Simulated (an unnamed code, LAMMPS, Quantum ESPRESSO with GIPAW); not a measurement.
# Ge12Ba6O30: from melt to NMR spectrum, part 2 of 3

LAMMPS, the unnamed code and Quantum ESPRESSO with GIPAW; PBE.

So far: A classical quench; Relaxation by DFT.

**3. Field gradients**

Quadrupolar couplings follow from the ground-state density, with its shape near the nuclei restored by PAW, so they come from a single point.

This step: DFT, PBE, plane waves, PAW, scalar-relativistic, field gradients; PAW set soft_1, on the relaxed atoms.

Contents of input.yaml:

```yaml
crystal:
  lattice:
    - [8.99844407, 0.21947453, -0.16531199]
    - [0.21947453, 9.73139152, 0.13011189]
    - [-0.16531199, 0.13011189, 9.23499744]
  atoms:
    - { symbol: Ge, position: [0.56236067, 0.73315911, 0.74775092] }
    - { symbol: Ge, position: [0.37231047, 0.56146403, 0.13370353] }
[... 40 atom lines left out ...]
    - { symbol: O, position: [0.38576792, 0.74524533, 0.15992031] }
    - { symbol: O, position: [0.17755953, -0.02153824, 0.05090928] }
    - { symbol: O, position: [0.57588673, 0.85371503, 0.60915864] }
    - { symbol: O, position: [0.95379065, 0.04230912, 0.80659839] }
    - { symbol: O, position: [0.7247433, 0.61744369, 0.74171975] }
    - { symbol: O, position: [0.96315218, 0.58545777, 0.15587076] }
  symmetry: { detect: false }
kpoints:
  mp_grid: { grid: [2, 2, 2] }
scf:
  occupations: { method: fixed }
hamiltonian:
  xc: pbe
  pseudopotentials: { kind: paw, frozen_core: stored, paw: { folder: soft_1 } }
output:
  forces: true
  stress: true
  efg: { quadrupole_moments_barn: { Ge: -0.196, Ba: 0.236, O: -0.02558 } }
  write_density: true
  write_potential: true
  elf: true
  volumetric_format: npy
```

The run is started by

```bash
dft run input.yaml --threads 4 --pin off --max-ram 14336MiB --backend cpu --events-out ev --progress --plain --runs-dir out
```

Output:

```text
[... set-up, SCF cycles and energies left out ...]
--- PAW observables at the nuclei: V_zz in 10²¹ V/m², potentials from the cell's mean, atoms counted from 1 ---
  atom   1  Ge V_zz =    -8.763668   η = 0.4635   by run symmetry: not_imposed   C_q = +41.5333 MHz
            electrostatic potential = -4319.287922 V   contact ρ = none
  atom   2  Ge V_zz =   -11.579685   η = 0.1488   by run symmetry: not_imposed   C_q = +54.8791 MHz
            electrostatic potential = -4319.329124 V   contact ρ = none
  atom   3  Ge V_zz =    +5.668735   η = 0.7780   by run symmetry: not_imposed   C_q = -26.8656 MHz
            electrostatic potential = -4318.722314 V   contact ρ = none
  atom   4  Ge V_zz =    +3.550254   η = 0.7506   by run symmetry: not_imposed   C_q = -16.8256 MHz
            electrostatic potential = -4318.659940 V   contact ρ = none
  atom   5  Ge V_zz =    -9.772108   η = 0.9128   by run symmetry: not_imposed   C_q = +46.3126 MHz
            electrostatic potential = -4319.446619 V   contact ρ = none
  atom   6  Ge V_zz =    -7.034520   η = 0.3176   by run symmetry: not_imposed   C_q = +33.3384 MHz
            electrostatic potential = -4319.314000 V   contact ρ = none
  atom   7  Ge V_zz =   -10.729537   η = 0.8454   by run symmetry: not_imposed   C_q = +50.8501 MHz
            electrostatic potential = -4319.698997 V   contact ρ = none
  atom   8  Ge V_zz =    -7.396699   η = 0.6102   by run symmetry: not_imposed   C_q = +35.0549 MHz
            electrostatic potential = -4319.022280 V   contact ρ = none
  atom   9  Ge V_zz =    -6.503804   η = 0.3539   by run symmetry: not_imposed   C_q = +30.8232 MHz
            electrostatic potential = -4318.944128 V   contact ρ = none
  atom  10  Ge V_zz =    -7.902145   η = 0.3803   by run symmetry: not_imposed   C_q = +37.4503 MHz
            electrostatic potential = -4319.064104 V   contact ρ = none
  atom  11  Ge V_zz =    -7.105717   η = 0.5164   by run symmetry: not_imposed   C_q = +33.6758 MHz
            electrostatic potential = -4318.786645 V   contact ρ = none
  atom  12  Ge V_zz =    -9.311596   η = 0.5087   by run symmetry: not_imposed   C_q = +44.1301 MHz
            electrostatic potential = -4319.189809 V   contact ρ = none
  atom  13  Ba V_zz =    -9.628298   η = 0.6069   by run symmetry: not_imposed   C_q = -54.9434 MHz
            electrostatic potential = -9622.153391 V   contact ρ = none
  atom  14  Ba V_zz =   -10.882655   η = 0.9061   by run symmetry: not_imposed   C_q = -62.1014 MHz
            electrostatic potential = -9622.053707 V   contact ρ = none
  atom  15  Ba V_zz =   +19.923222   η = 0.5350   by run symmetry: not_imposed   C_q = +113.6910 MHz
            electrostatic potential = -9622.229953 V   contact ρ = none
  atom  16  Ba V_zz =   +11.076336   η = 0.1703   by run symmetry: not_imposed   C_q = +63.2066 MHz
            electrostatic potential = -9622.554616 V   contact ρ = none
  atom  17  Ba V_zz =    +9.763911   η = 0.3031   by run symmetry: not_imposed   C_q = +55.7173 MHz
            electrostatic potential = -9621.559319 V   contact ρ = none
  atom  18  Ba V_zz =   +10.981644   η = 0.5420   by run symmetry: not_imposed   C_q = +62.6663 MHz
            electrostatic potential = -9621.710300 V   contact ρ = none
  atom  19  O  V_zz =   +11.770858   η = 0.7179   by run symmetry: not_imposed   C_q = -7.2805 MHz
            electrostatic potential = -621.256490 V   contact ρ = none
  atom  20  O  V_zz =   +10.741898   η = 0.0985   by run symmetry: not_imposed   C_q = -6.6441 MHz
            electrostatic potential = -622.695904 V   contact ρ = none
  atom  21  O  V_zz =   +11.200853   η = 0.0729   by run symmetry: not_imposed   C_q = -6.9280 MHz
            electrostatic potential = -622.167949 V   contact ρ = none
  atom  22  O  V_zz =   +11.863583   η = 0.1330   by run symmetry: not_imposed   C_q = -7.3379 MHz
            electrostatic potential = -622.952517 V   contact ρ = none
  atom  23  O  V_zz =    +9.784236   η = 0.2108   by run symmetry: not_imposed   C_q = -6.0518 MHz
            electrostatic potential = -622.307137 V   contact ρ = none
  atom  24  O  V_zz =   +11.422659   η = 0.8517   by run symmetry: not_imposed   C_q = -7.0652 MHz
            electrostatic potential = -621.146385 V   contact ρ = none
  atom  25  O  V_zz =   +12.001975   η = 0.3155   by run symmetry: not_imposed   C_q = -7.4235 MHz
[...]
atom  26  O  V_zz =   +12.540706   η = 0.4607   by run symmetry: not_imposed   C_q = -7.7567 MHz
[...]
atom  27  O  V_zz =   +10.280415   η = 0.8833   by run symmetry: not_imposed   C_q = -6.3587 MHz
[...]
atom  28  O  V_zz =    +9.883969   η = 0.7610   by run symmetry: not_imposed   C_q = -6.1134 MHz
[...]
atom  29  O  V_zz =   +10.111576   η = 0.2043   by run symmetry: not_imposed   C_q = -6.2542 MHz
[...]
atom  30  O  V_zz =   +12.486621   η = 0.7057   by run symmetry: not_imposed   C_q = -7.7232 MHz
[...]
atom  31  O  V_zz =   +11.953244   η = 0.0737   by run symmetry: not_imposed   C_q = -7.3933 MHz
[...]
atom  32  O  V_zz =   +14.100766   η = 0.3402   by run symmetry: not_imposed   C_q = -8.7216 MHz
[...]
atom  33  O  V_zz =   +14.235916   η = 0.4399   by run symmetry: not_imposed   C_q = -8.8052 MHz
[...]
atom  34  O  V_zz =   +13.958003   η = 0.3374   by run symmetry: not_imposed   C_q = -8.6333 MHz
[...]
atom  35  O  V_zz =   +13.798158   η = 0.4842   by run symmetry: not_imposed   C_q = -8.5345 MHz
[...]
atom  36  O  V_zz =   +11.667585   η = 0.7835   by run symmetry: not_imposed   C_q = -7.2167 MHz
[...]
atom  37  O  V_zz =   +12.240173   η = 0.4937   by run symmetry: not_imposed   C_q = -7.5708 MHz
[...]
atom  38  O  V_zz =   +11.052326   η = 0.5333   by run symmetry: not_imposed   C_q = -6.8361 MHz
[...]
atom  39  O  V_zz =   +12.026408   η = 0.1761   by run symmetry: not_imposed   C_q = -7.4386 MHz
[...]
atom  40  O  V_zz =   +11.132846   η = 0.2444   by run symmetry: not_imposed   C_q = -6.8859 MHz
[...]
atom  41  O  V_zz =   +11.448714   η = 0.8938   by run symmetry: not_imposed   C_q = -7.0813 MHz
            electrostatic potential = -621.499162 V   contact ρ = none
  atom  42  O  V_zz =   +12.019741   η = 0.6101   by run symmetry: not_imposed   C_q = -7.4345 MHz
            electrostatic potential = -621.077046 V   contact ρ = none
  atom  43  O  V_zz =   +10.815599   η = 0.9038   by run symmetry: not_imposed   C_q = -6.6897 MHz
            electrostatic potential = -621.132848 V   contact ρ = none
  atom  44  O  V_zz =   +11.366331   η = 0.6894   by run symmetry: not_imposed   C_q = -7.0303 MHz
            electrostatic potential = -621.459741 V   contact ρ = none
  atom  45  O  V_zz =   +11.319375   η = 0.2581   by run symmetry: not_imposed   C_q = -7.0013 MHz
            electrostatic potential = -622.521775 V   contact ρ = none
  atom  46  O  V_zz =   +11.313393   η = 0.1017   by run symmetry: not_imposed   C_q = -6.9976 MHz
            electrostatic potential = -622.209253 V   contact ρ = none
  atom  47  O  V_zz =   +12.781187   η = 0.5848   by run symmetry: not_imposed   C_q = -7.9054 MHz
            electrostatic potential = -621.320539 V   contact ρ = none
  atom  48  O  V_zz =   +12.003678   η = 0.6167   by run symmetry: not_imposed   C_q = -7.4245 MHz
            electrostatic potential = -621.642868 V   contact ρ = none
--- Band table (eV; the first three rows and the last of 8) ---
[...]
```

Elapsed: 76 s, on 4 threads of Arm Neoverse V1, shared host; peak memory 4.4 GiB; 5 min of CPU time.

The largest coupling is 113.7 MHz, on Ba15 (Ba[8]).

**4. The SCF step for GIPAW**

gipaw.x reads the ground state of pw.x, so the SCF is repeated there with files that carry the core reconstruction and a tight threshold. One k-point at (¼, ¼, ¼) stands for the zone, which converges faster than Γ at the same cost.

A patched development version of Quantum ESPRESSO. The PAW files were made with ld1.x from the pslibrary 1.0.0 recipes, with GIPAW reconstruction switched on.

Contents of scf.in:

```
&control
  calculation = 'scf'
  prefix = 'x'
  outdir = './tmp/'
  pseudo_dir = './'
/
&system
  ibrav = 0
  nat = 48
  ntyp = 3
  ecutwfc = 50
  ecutrho = 330
  nbnd = 204
  nosym = .true.
/
&electrons
  conv_thr = 1.0d-09
  mixing_beta = 0.7
  electron_maxstep = 100
/
ATOMIC_SPECIES
  Ge 72.630 Ge.pbe-dn-kjpaw_psl.1.0.0-gipaw.UPF
  Ba 137.327 Ba.pbe-spn-kjpaw_psl.1.0.0-gipaw.UPF
  O 15.999 O.pbe-n-kjpaw_psl.1.0.0-gipaw.UPF
CELL_PARAMETERS angstrom
  8.99844407 0.21947453 -0.16531199
  0.21947453 9.73139152 0.13011189
  -0.16531199 0.13011189 9.23499744
ATOMIC_POSITIONS crystal
  Ge 0.56236067 0.73315911 0.74775092
  Ge 0.37231047 0.56146403 0.13370353
  Ge 0.54603645 0.82094082 0.08512145
  Ge 0.03240269 0.61763569 0.96554053
  Ge 0.91943171 0.02590321 0.31751445
  Ge 0.24227622 0.63725069 0.66993651
  Ge 0.32695522 0.08110341 0.98793054
  Ge -0.00916000 0.97114111 0.97960450
  Ge 0.39366566 0.40887969 0.46309965
  Ge 0.76424494 0.45256562 0.44818197
  Ge 0.86765659 0.70977513 0.25344039
  Ge 0.78357234 0.44342000 0.78990270
  Ba 0.89762718 0.82109230 0.61685264
  Ba 0.60613610 0.12146153 0.65999890
  Ba 0.07639480 0.32413656 0.18204158
  Ba 0.62020841 0.25768513 0.11493305
  Ba 0.12162885 0.21414714 0.65004809
  Ba 0.31728067 0.92855217 0.36976515
  O 0.83409389 0.62167069 0.42341021
  O 0.20818574 0.76828662 0.54302465
  O 0.39153317 0.23047459 0.48052073
  O 0.54753983 0.51012946 0.08975417
  O 0.08206086 0.10370541 0.38287178
  O 0.26343609 0.46530205 0.59791942
  O 0.77583470 0.03875055 0.43635770
  O 0.07999056 0.65137622 0.77460612
  O 0.85628847 0.38673904 0.61633899
  O 0.48257739 -0.00245283 0.10240867
  O 0.31995577 0.23693711 0.07424570
  O 0.60746982 0.82367162 0.90856742
  O 0.67464076 0.31313842 0.84578243
  O 0.94675417 0.79308496 0.98227298
  O 0.69452919 0.79802638 0.21291033
  O 0.57136957 0.47864819 0.49422711
  O 0.21266403 0.53909318 0.01954835
  O 0.40194927 0.64557920 0.78832917
  O 0.30599260 0.47933119 0.29835716
  O 0.98241246 0.84291542 0.31622717
  O 0.80789319 0.34319748 0.31220233
  O 0.34644357 0.08785733 0.80168803
  O 0.93868340 0.45747470 0.91519962
  O 0.88978919 0.06770000 0.12015504
  O 0.38576792 0.74524533 0.15992031
  O 0.17755953 -0.02153824 0.05090928
  O 0.57588673 0.85371503 0.60915864
  O 0.95379065 0.04230912 0.80659839
  O 0.72474330 0.61744369 0.74171975
  O 0.96315218 0.58545777 0.15587076
K_POINTS crystal
  1
  0.25 0.25 0.25 1
```

The run is started by

```bash
mpirun -np 4 pw.x -in scf.in > scf.out
```

Output:

```text
[...]
as large as its charge; the limit is 4.5
     Functions over the limit replaced by smooth ones with the moment of the charge, as mend_augmentation asks: 4
     This moves results (see INPUT_PW). Waves and levels in the save fit builds from 8.0dev_s219 on

     scalapack distributed-memory algorithm (size of sub-group:  2*  2 procs)

     bravais-lattice index     =            0
     lattice parameter (alat)  =      17.0125  a.u.
     unit-cell volume          =    5451.3855 (a.u.)^3
     number of atoms/cell      =           48
     number of atomic types    =            3
     number of electrons       =       408.00
     number of Kohn-Sham states=          204
     kinetic-energy cutoff     =      50.0000  Ry
     charge density cutoff     =     330.0000  Ry
     scf convergence threshold =      1.0E-09
     mixing beta               =       0.7000
     number of iterations used =            8  plain     mixing
     Exchange-correlation= SLA-PW-PBX-PBC
                           (   1   4   3   4   0   0   0)
[...]
Ge               14.00    72.63000     Ge( 1.00)
     Ba               10.00   137.32700     Ba( 1.00)
     O                 6.00    15.99900     O ( 1.00)

     No symmetry found
[...]
number of k points=     1
[...]
Dense  grid:   551897 G-vectors     FFT dimensions: ( 100, 108, 108)

     Smooth grid:   260409 G-vectors     FFT dimensions: (  80,  90,  80)

     Check: negative core charge=   -0.000003

     Initial potential from superposition of free atoms

     starting charge     407.8888, renormalised to     408.0000
     Starting wfcs are  258 randomized atomic wfcs

     Self-consistent Calculation

     iteration #  1     ecut=    50.00 Ry     beta= 0.70
     Davidson diagonalization with overlap
     ethr =  1.00E-02,  avg # of iterations =  1.0

     total energy              =   -7645.81943278 Ry
     estimated scf accuracy    <      16.46950501 Ry

     iteration #  2     ecut=    50.00 Ry     beta= 0.70
     Davidson diagonalization with overlap
     ethr =  4.04E-03,  avg # of iterations =  6.0

     total energy              =   -7652.31770874 Ry
     estimated scf accuracy    <      23.48409216 Ry

     iteration #  3     ecut=    50.00 Ry     beta= 0.70
     Davidson diagonalization with overlap
     ethr =  4.04E-03,  avg # of iterations =  2.0

     total energy              =   -7650.62615274 Ry
     estimated scf accuracy    <       5.78126399 Ry

     iteration #  4     ecut=    50.00 Ry     beta= 0.70
     Davidson diagonalization with overlap
     ethr =  1.42E-03,  avg # of iterations =  7.0

     total energy              =   -7656.68609457 Ry
     estimated scf accuracy    <       7.75481498 Ry

     iteration #  5     ecut=    50.00 Ry     beta= 0.70
     Davidson diagonalization with overlap
     ethr =  1.42E-03,  avg # of iterations =  1.0

     total energy              =   -7655.38736798 Ry
     estimated scf accuracy    <       4.38481929 Ry

     iteration #  6     ecut=    50.00 Ry     beta= 0.70
     Davidson diagonalization with overlap
     ethr =  1.07E-03,  avg # of iterations =  2.0

     total energy              =   -7655.24169412 Ry
     estimated scf accuracy    <       1.02752029 Ry

[...]
total energy              =   -7656.00058536 Ry
[...]
iteration # 33     ecut=    50.00 Ry     beta= 0.70
     Davidson diagonalization with overlap
     ethr =  4.15E-12,  avg # of iterations =  5.0

     total energy              =   -7656.00058537 Ry
     estimated scf accuracy    <       0.00000002 Ry

     iteration # 34     ecut=    50.00 Ry     beta= 0.70
     Davidson diagonalization with overlap
     ethr =  4.15E-12,  avg # of iterations =  1.0

     total energy              =   -7656.00058536 Ry
     estimated scf accuracy    <       0.00000001 Ry

     iteration # 35     ecut=    50.00 Ry     beta= 0.70
     Davidson diagonalization with overlap
     ethr =  2.57E-12,  avg # of iterations =  5.0

     End of self-consistent calculation
     [one-electron energies left out]

!    total energy              =   -7656.00058537 Ry
     total all-electron energy =   -152521.445035 Ry
     estimated scf accuracy    <          9.4E-10 Ry

     The total energy is the sum of the following terms:
     one-electron contribution =   -2891.17470034 Ry
     hartree contribution      =    1709.04040461 Ry
     xc contribution           =    -818.47586186 Ry
     ewald contribution        =   -1716.65177072 Ry
     one-center paw contrib.   =   -3938.73865705 Ry

     convergence has been achieved in  35 iterations
[...]
JOB DONE.
```

[end of part 2 of 3]

[Banner, clock, file and message-heading lines were taken out of the pw.x and gipaw.x logs.]

[Logs are printed without paths, hosts, clocks, repeated set-up lines and the standing remarks that a program may print on its own settings, such as how far it seeks lower states.]

[Hosts, paths, dates, database ids (printed as entryN), source tags and the programs' standing remarks are cut or masked in the printed files.]

[Where a shifted k mesh is named, it is that of the shielding runs; field gradients and relaxations by the unnamed code can have run on the unshifted mesh.]

[This study's Quantum ESPRESSO runs used a patched development version (8.0dev).]
